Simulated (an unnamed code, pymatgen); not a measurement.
# Simulating diffraction from AgRuS₂

Aim: the powder lines of AgRuS2, from the structure by a short script. A made-up structure: cell and coordinates come from a PBE relaxation of a made-up starting structure.

Library: pymatgen 2026.9.24; kinematic powder X-ray diffraction, neutral independent atoms without anomalous dispersion, Lorentz-polarisation factor of an unpolarised beam without monochromator. For the neutron runs: kinematic powder neutron diffraction, constant wavelength, bound coherent scattering lengths of natural elements, Lorentz factor 1/(sin² θ cos θ), nuclear scattering alone. For the neutron runs: kinematic powder neutron diffraction, constant wavelength, bound coherent scattering lengths of natural elements

## Run 1: Mo Kα (mean) X-rays, λ = 0.71073 Å

sample.cif:

```cif
data_sample
_cell_length_a 3.51707
_cell_length_b 3.51707
_cell_length_c 14.55698
_cell_angle_alpha 90.0000
_cell_angle_beta 90.0000
_cell_angle_gamma 120.0000
_space_group_name_H-M_alt 'P6_3/mmc'
_space_group_IT_number 194
loop_
_space_group_symop_operation_xyz
  'x,y,z'
  '-x,-y,-z'
  'x-y,x,z+1/2'
  '-x+y,-x,-z+1/2'
  '-y,x-y,z'
  'y,-x+y,-z'
  '-x,-y,z+1/2'
  'x,y,-z+1/2'
  '-x+y,-x,z'
  'x-y,x,-z'
  'y,-x+y,z+1/2'
  '-y,x-y,-z+1/2'
  '-y,-x,-z+1/2'
  'y,x,z+1/2'
  '-x,-x+y,-z'
  'x,x-y,z'
  '-x+y,y,-z+1/2'
  'x-y,-y,z+1/2'
  'y,x,-z'
  '-y,-x,z'
  'x,x-y,-z+1/2'
  '-x,-x+y,z+1/2'
  'x-y,-y,-z'
  '-x+y,y,z'
loop_
_atom_site_label
_atom_site_type_symbol
_atom_site_fract_x
_atom_site_fract_y
_atom_site_fract_z
_atom_site_occupancy
  Ag1 Ag 0.333333 0.666667 0.250000 1
  Ru1 Ru 0.000000 0.000000 0.000000 1
  S1 S 0.333333 0.666667 0.08524 1
```

run.py:

```python
from pymatgen.analysis.diffraction.xrd import XRDCalculator
from pymatgen.io.cif import CifParser

s = CifParser("sample.cif", occupancy_tolerance=1.01).parse_structures(primitive=False)[0]
print(s.composition.formula, "|", len(s), "sites | density %.3f g/cm^3" % s.density)
calc = XRDCalculator(wavelength="MoKa")
pat = calc.get_pattern(s, two_theta_range=(0, 35))
print("two_theta,d_spacing,intensity,reflections")
for tt, d, i, hkls in zip(pat.x, pat.d_hkls, pat.y, pat.hkls):
    if i < 0.1:
        continue
    print(f"{tt:.3f},{d:.4f},{i:.2f}," + " ".join("(" + " ".join(map(str, h["hkl"])) + ")x%d" % h["multiplicity"] for h in hkls))
```

```console
$ python run.py
```

```text
Ag2 Ru2 S4 | 8 sites | density 5.815 g/cm^3
two_theta,d_spacing,intensity,reflections
5.597,7.2785,5.80,(0 0 0 2)x2
11.207,3.6392,49.19,(0 0 0 4)x2
13.400,3.0459,0.51,(1 0 -1 0)x6
13.692,2.9813,91.79,(1 0 -1 1)x12
14.532,2.8098,100.00,(1 0 -1 2)x12
15.836,2.5797,6.36,(1 0 -1 3)x12
16.845,2.4262,3.05,(0 0 0 6)x2
17.502,2.3357,12.34,(1 0 -1 4)x12
19.442,2.1046,33.07,(1 0 -1 5)x12
21.586,1.8977,60.23,(1 0 -1 6)x12
22.524,1.8196,8.74,(0 0 0 8)x2
23.317,1.7585,50.91,(2 -1 -1 0)x6
23.883,1.7175,19.94,(1 0 -1 7)x12
23.998,1.7094,0.59,(2 -1 -1 2)x12
25.939,1.5834,31.61,(2 -1 -1 4)x12
26.299,1.5621,3.45,(1 0 -1 8)x12
26.988,1.5229,0.13,(2 0 -2 0)x6
27.138,1.5147,12.74,(2 0 -2 1)x12
27.584,1.4907,16.60,(2 0 -2 2)x12
28.260,1.4557,0.11,(0 0 0 10)x2
28.312,1.4530,1.32,(2 0 -2 3)x12
28.809,1.4285,1.26,(1 0 -1 9)x12
28.905,1.4238,3.24,(2 -1 -1 6)x12
29.304,1.4049,2.80,(2 0 -2 4)x12
30.536,1.3495,8.29,(2 0 -2 5)x12
31.396,1.3134,10.40,(1 0 -1 10)x12
31.984,1.2899,17.95,(2 0 -2 6)x12
32.643,1.2645,16.50,(2 -1 -1 8)x12
33.623,1.2287,6.78,(2 0 -2 7)x12
34.049,1.2138,5.50,(1 0 -1 11)x12
34.069,1.2131,5.14,(0 0 0 12)x2
```

It took 0.83 s on 4 threads of AMD EPYC 9R45 (Zen 5), with other jobs on the host, peak memory 0.18 GiB.

31 lines are printed; the strongest is 102 at 14.53° (d = 2.810 Å).

## Run 2: neutrons of λ = 1.5402 Å

Changes to run.py:

```diff
@@ -1 +1 @@
-from pymatgen.analysis.diffraction.xrd import XRDCalculator
+from pymatgen.analysis.diffraction.neutron import NDCalculator
@@ -6,2 +6,2 @@
-calc = XRDCalculator(wavelength="MoKa")
-pat = calc.get_pattern(s, two_theta_range=(0, 35))
+calc = NDCalculator(wavelength=1.5402)
+pat = calc.get_pattern(s, two_theta_range=(5, 80))
```

```console
$ python run.py
```

```text
Ag2 Ru2 S4 | 8 sites | density 5.815 g/cm^3
two_theta,d_spacing,intensity,reflections
12.147,7.2785,20.14,(0 0 0 2)x2
24.433,3.6392,33.93,(0 0 0 4)x2
29.291,3.0459,1.10,(1 0 -1 0)x6
29.940,2.9813,82.90,(1 0 -1 1)x12
31.814,2.8098,94.19,(1 0 -1 2)x12
37.013,2.4262,3.33,(0 0 0 6)x2
38.501,2.3357,28.03,(1 0 -1 4)x12
42.927,2.1046,39.47,(1 0 -1 5)x12
47.883,1.8977,100.00,(1 0 -1 6)x12
50.076,1.8196,10.53,(0 0 0 8)x2
51.943,1.7585,92.18,(2 -1 -1 0)x6
53.282,1.7175,32.10,(1 0 -1 7)x12
53.554,1.7094,7.42,(2 -1 -1 2)x12
58.204,1.5834,43.11,(2 -1 -1 4)x12
59.075,1.5621,11.92,(1 0 -1 8)x12
60.751,1.5229,0.31,(2 0 -2 0)x6
61.118,1.5147,24.01,(2 0 -2 1)x12
62.211,1.4907,29.78,(2 0 -2 2)x12
63.879,1.4557,1.31,(0 0 0 10)x2
65.484,1.4238,7.76,(2 -1 -1 6)x12
66.482,1.4049,11.44,(2 0 -2 4)x12
69.594,1.3495,18.39,(2 0 -2 5)x12
71.795,1.3134,22.52,(1 0 -1 10)x12
73.316,1.2899,52.63,(2 0 -2 6)x12
75.036,1.2645,34.85,(2 -1 -1 8)x12
77.624,1.2287,18.84,(2 0 -2 7)x12
78.763,1.2138,14.45,(1 0 -1 11)x12
78.815,1.2131,16.91,(0 0 0 12)x2
```

Time and hardware: 0.76 s on 4 threads of AMD EPYC 9R45 (Zen 5), on a shared host, peak memory 0.18 GiB.

28 lines are printed; the strongest is 106 at 47.88° (d = 1.898 Å).

## Run 3: neutrons of λ = 1.5402 Å

Changes to sample.cif:

```diff
@@ -45 +45,2 @@
-  S1 S 0.333333 0.666667 0.08524 1
+  S1 S 0.333333 0.666667 0.08524 0.6
+  Te1 Te 0.333333 0.666667 0.08524 0.4
```

```console
$ python run.py
```

```text
Ag2 Te1.6 Ru2 S2.4 | 8 sites | density 7.443 g/cm^3
two_theta,d_spacing,intensity,reflections
12.147,7.2785,28.34,(0 0 0 2)x2
24.433,3.6392,21.57,(0 0 0 4)x2
29.940,2.9813,89.83,(1 0 -1 1)x12
31.814,2.8098,68.98,(1 0 -1 2)x12
34.737,2.5797,3.07,(1 0 -1 3)x12
37.013,2.4262,6.42,(0 0 0 6)x2
38.501,2.3357,29.17,(1 0 -1 4)x12
42.927,2.1046,41.88,(1 0 -1 5)x12
47.883,1.8977,100.00,(1 0 -1 6)x12
50.076,1.8196,7.27,(0 0 0 8)x2
51.943,1.7585,98.16,(2 -1 -1 0)x6
53.282,1.7175,35.42,(1 0 -1 7)x12
53.554,1.7094,10.45,(2 -1 -1 2)x12
58.204,1.5834,27.41,(2 -1 -1 4)x12
59.075,1.5621,11.95,(1 0 -1 8)x12
61.118,1.5147,26.01,(2 0 -2 1)x12
62.211,1.4907,21.81,(2 0 -2 2)x12
63.879,1.4557,1.90,(0 0 0 10)x2
64.009,1.4530,1.09,(2 0 -2 3)x12
65.243,1.4285,1.02,(1 0 -1 9)x12
65.484,1.4238,14.96,(2 -1 -1 6)x12
66.482,1.4049,11.91,(2 0 -2 4)x12
69.594,1.3495,19.51,(2 0 -2 5)x12
71.795,1.3134,15.80,(1 0 -1 10)x12
73.316,1.2899,52.63,(2 0 -2 6)x12
75.036,1.2645,24.08,(2 -1 -1 8)x12
77.624,1.2287,20.80,(2 0 -2 7)x12
78.763,1.2138,14.97,(1 0 -1 11)x12
78.815,1.2131,17.97,(0 0 0 12)x2
```

Run time: 0.76 s on 4 threads of AMD EPYC 9R45 (Zen 5), on a shared host, peak memory 0.18 GiB.

29 lines are printed; the strongest is 106 at 47.88° (d = 1.898 Å), with Te in place of S, at the fixed cell, x = 0.4.

**Reading.** The cell of run 1 is hexagonal, P6_3/mmc. In the true structure no condition holds for general hkl: the lattice is primitive. Further conditions: hhl: l=2n (conditions on zones mark glide planes, those on rows screw axes). Absences alone leave P31c, P-31c, P6_3mc, P-62c and P6_3/mmc; intensities must choose among them. pymatgen writes hexagonal indices with four numbers and prints one member of each family of equal d, which need not be the member that the centring allows; its multiplicities count absent members too.

[Logs are printed without paths, hosts, clocks, repeated set-up lines and the standing remarks that a program may print on its own settings, such as how far it seeks lower states.]

[A formula made up here can match a known compound.]
